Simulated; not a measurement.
# Relaxation energies, level shift and residence time of a hole trapped in a model of amorphous TiO₂

Amorphous TiO₂ films protect photoelectrodes, and a hole caught in such a film slows conduction and leaves charge behind. How deep the trap is depends on how far the atoms relax around the hole. Here one electron is removed from an 84-atom periodic cell, and four total energies and three eigenvalues are turned into relaxation energies, a trap level and a residence time. The first attempt contains an error in one of the relaxation energies; a check exposes it further on, and it is corrected there.

## Two structures, two charge states

Let $R_0$ be the relaxed structure of the neutral cell and $R_q$ that of the cell with the hole. Only the atoms were relaxed; the size and shape of the cell were held fixed. Each charge state is computed on both structures. The charged cell contains a uniform compensating background, and only the zone centre is sampled. The occupations of the charged cell are slightly smeared. On $R_0$ this leaves neighbouring levels partly filled, so $E_q(R_0)$ is a free energy with a small electronic entropy term; on $R_q$ every level is full or empty and the term vanishes.

| quantity | symbol | value | unit | origin |
| --- | --- | --- | --- | --- |
| energy of the neutral cell on its own structure R₀, less −99809 eV | $E_0(R_0)$ | 0.17462 | eV | computed [1] |
| energy of the charged cell on R₀ (first step of its relaxation), same zero | $E_q(R_0)$ | −4.46426 | eV | computed [1] |
| energy of the charged cell on its relaxed structure R_q | $E_q(R_q)$ | −4.75192 | eV | computed [1] |
| energy of the neutral cell on R_q | $E_0(R_q)$ | 1.1111 | eV | computed [1] |
| highest filled level of the neutral cell on R₀, on the runs' scale (zero at the mean electrostatic potential) | $\epsilon_0(R_0)$ | 4.7469 | eV | computed [1] |
| highest filled level of the neutral cell on R_q | $\epsilon_0(R_q)$ | 6.3101 | eV | computed [1] |
| the same level in the charged cell on R_q (now empty in one spin) | $\epsilon_q(R_q)$ | 5.3864 | eV | computed [1] |
| distance from the highest filled to the lowest empty level of the neutral cell on R₀, zone centre (either may be an isolated state) | $E_g$ | 2.65 | eV | computed [1] |
| temperature | $T$ | 400 | K | chosen condition |
| attempt frequency | $\nu$ | 1.00×10¹³ | 1/s | assumed, of the order of a lattice vibration |
| unscreened image energy of a unit point charge in this cell, αe²/(8πε₀V^(1/3)) | $u$ | 1.95 | eV | from the cell, by an Ewald sum |

[1] Computed: unnamed code, Kohn-Sham DFT, LDA, PAW, plane waves.

Constants: $k_B$ = 8.6173×10⁻⁵ eV/K.

The spin moments of the charged, relaxed cell show where the hole sits: about three quarters of the summed magnitudes lie on two oxygen atoms.

Atoms with the largest spin moments in the charged, relaxed cell (moments in spheres about the atoms) (computed: unnamed code, Kohn-Sham DFT, LDA, PAW, plane waves):

| atom | moment (μB) | share of the summed magnitudes |
| --- | --- | --- |
| O | 0.45 | 0.46 |
| O | 0.30 | 0.30 |
| O | 0.048 | 0.049 |

## First attempt at the relaxation energies

The charged cell gains energy when its atoms move from $R_0$ to $R_q$:

$$\lambda_q = E_q(R_0)-E_q(R_q) = (-4.46426)-(-4.75192) = 0.288\ \text{eV}.$$

The second quantity, $\lambda_0$, is the strain energy stored in the network on $R_q$. The distortion is the same path between $R_0$ and $R_q$, so its energy is read from the charged cell, which was relaxed along it:

$$\lambda_0 = (-4.46426)-(-4.75192) = 0.288\ \text{eV}.$$

The two are equal, as they would be for two parabolas of equal curvature. Their sum is about 0.58 eV.

## A check with the vertical level

The vertical level is minus the energy needed to remove an electron at fixed atoms, $V=E(N)-E(N-1)$. On the two structures it is

$$V(R_0)=E_0(R_0)-E_q(R_0)=0.17462-(-4.46426)=4.6389\ \text{eV},$$

$$V(R_q)=E_0(R_q)-E_q(R_q)=1.1111-(-4.75192)=5.8630\ \text{eV}.$$

The level rises by $5.8630-4.6389=1.2241$ eV. Regrouping the four energies gives

$$V(R_q)-V(R_0)=\left[E_0(R_q)-E_0(R_0)\right]+\left[E_q(R_0)-E_q(R_q)\right].$$

This is an identity, and its right side should be $\lambda_0+\lambda_q$. The first attempt gave less than half of the required amount.

The second bracket is $\lambda_q$. The first is the strain energy, and it contains only energies of the neutral cell. The first attempt took it from the charged cell, where the strain is already offset by what the hole gains, and so counted $\lambda_q$ twice. Each relaxation energy belongs to one charge state, followed over both structures. The equality that looked like a sign of equal parabolas was one number written down twice.

The corrected values are

$$\lambda_0=E_0(R_q)-E_0(R_0)=1.1111-0.17462=0.936\ \text{eV},$$

$$\lambda_q+\lambda_0=0.288+0.936=1.22\ \text{eV},$$

in agreement with the rise of the vertical level.

## The level from eigenvalues

The neutral cell's highest filled eigenvalue moves further into the gap than the vertical level does:

$$\Delta\epsilon=6.3101-4.7469=1.56\ \text{eV},$$

somewhat over half of the computed eigenvalue gap of 2.65 eV on $R_0$.

Janak's theorem, $\partial E/\partial f=\epsilon$, connects the two kinds of level. At fixed atoms,

$$V=\int_0^1\epsilon(f)\,df .$$

If $\epsilon$ is linear in the occupation $f$, the integral is the mean of the end values, which are the eigenvalues in the charged and the neutral cell:

$$V_{\rm SJ}=\frac{\epsilon_0(R_q)+\epsilon_q(R_q)}{2}=\frac{6.3101+5.3864}{2}=5.8483\ \text{eV}.$$

The difference of the end values is the curvature of $E(N)$:

$$U=6.3101-5.3864=0.924\ \text{eV}.$$

It contains the self-interaction of the localised state and its interaction with periodic images and background. Its positive sign shows that the self-interaction outweighs the image term. In the linear case the filled eigenvalue lies above $V$ by $U/2$. On $R_0$ the corresponding excess is much smaller:

$$\delta(R_0)=4.7469-4.6389=0.11\ \text{eV}.$$

## Residence time

Thermal release returns the hole to the frontier level of the unrelaxed network, at a cost of about $\lambda_q$. With an assumed attempt frequency typical of a lattice vibration, at 400 K,

$$\tau=\frac{e^{\lambda_q/k_BT}}{\nu}=\frac{1}{1.00\times10^{13}\ \text{s}^{-1}}\exp\!\left(\frac{0.288}{8.6173\times10^{-5}\times400}\right)=4.3\times10^{-10}\ \text{s}.$$

On this estimate the hole stays for less than a nanosecond.

| quantity | estimate | reference | unit | estimate less reference |
| --- | --- | --- | --- | --- |
| vertical level on R_q: midpoint of two eigenvalues against the difference of total energies | 5.8483 | 5.8630 (a) | eV | −0.015 |
| the neutral cell's eigenvalue alone against the same difference | 6.3101 | 5.8630 (a) | eV | +0.45 |
| relaxation energy of the charged cell against the strain energy of the neutral one (equal for equal parabolas) | 0.288 | 0.936 (a) | eV | −0.648 (−69 %) |

(a) Full calculation, as in [1].

## What the comparison shows

The midpoint does give the vertical energy of the trapped state, to 0.015 eV. The reference is a difference of total energies from the same LDA runs, so the agreement shows that $\epsilon$ is nearly linear in $f$. It tests neither the functional nor the cell size, since both enter the two sides alike. The midpoint is slightly low, which is what a curve $\epsilon(f)$ bowed a little above its chord would give. The filled eigenvalue alone is too high by 0.45 eV, close to $U/2$.

The two relaxation energies are far from equal. Either the parabolas differ in curvature, or the hole on $R_0$ occupies a more extended state, lying below the trapped state's own parabola, which reduces $\lambda_q$. The four energies cannot separate these causes, but the full calculation shows that the second is at work: in the charged cell on $R_0$ the hole is spread over many atoms, none with a moment above about 0.1 μB. The smearing divides this hole between neighbouring levels and may add to its spread, but most of it lies in a single level. The eigenvalues agree. If $\epsilon$ is linear on $R_0$ too, and the division between levels is neglected, the curvature there is twice $\delta(R_0)$, roughly 0.2 eV, against 0.924 eV on $R_q$. The state therefore contracts strongly during relaxation. This also explains why the eigenvalue moves further than the vertical level. A difference in the stiffness of the network is not excluded.

## What limits the accuracy

No finite-size correction has been applied. With $u=1.95$ eV, the unscreened image energy, $\lambda_0$ lacks a term $u(1/\varepsilon_\infty-1/\varepsilon_s)$, where $\varepsilon_\infty$ and $\varepsilon_s$ are the electronic and static dielectric constants. Since the hole is spread over much of the cell on $R_0$ and localised only on $R_q$, $\lambda_q$ is instead too large, by up to about $u/\varepsilon_s$. The correction thus moves the two relaxation energies further apart. The dielectric constants of this model were not computed. For an oxide with $\varepsilon_\infty$ of roughly 5 and a static constant several times larger, the term missing from $\lambda_0$ would be a few tenths of an electronvolt, and the excess in $\lambda_q$ about a tenth.

LDA spreads excess carriers too widely and understates both relaxation energies. The barrier to release may also exceed $\lambda_q$, and the frontier level of a small cell is not a mobility edge. The errors of LDA and of the barrier make the computed time too short, while the image correction to $\lambda_q$ would shorten it further, so the time is only a rough scale. The entropy term in $E_q(R_0)$ also makes $\lambda_q$, and with it the time, slightly too small, but this matters much less than the image correction.

The fixed cell is under tensile stress in both charge states, so the relaxation energies and the time belong to a stretched network. How they would change in a cell free of stress, and even in which direction, cannot be told from calculations at one volume. Another sample of the disordered network would have other traps.

The limiting input is thus $\lambda_q$. The time scales as $e^{\lambda_q/k_BT}$, so at 400 K each additional 0.08 eV multiplies it by about ten, and an error of 0.3 eV would amount to nearly four powers of ten. The attempt frequency enters only as $1/\nu$ and matters far less.

Wall times in the study that this comes from, which may hold more runs than are used here (TiO2, 84 atoms, k-mesh 1×1×1, cutoff 420 eV), all on 4 threads of Intel Xeon 6975P-C (Granite Rapids), shared host:

| run | level | charge | runs | wall time |
| --- | --- | --- | --- | --- |
| relaxation of atoms | LDA | 0 | 1 | 2.6 min |
| SCF and DOS | LDA | 0 | 2 | 10 s each |
| relaxation of atoms | LDA, spin-polarised | -1 | 1 | 66 s |
| SCF and DOS | LDA, spin-polarised | +1 | 2 | 22 to 29 s each |
| relaxation of atoms | LDA, spin-polarised | +1 | 1 | 2.2 min |
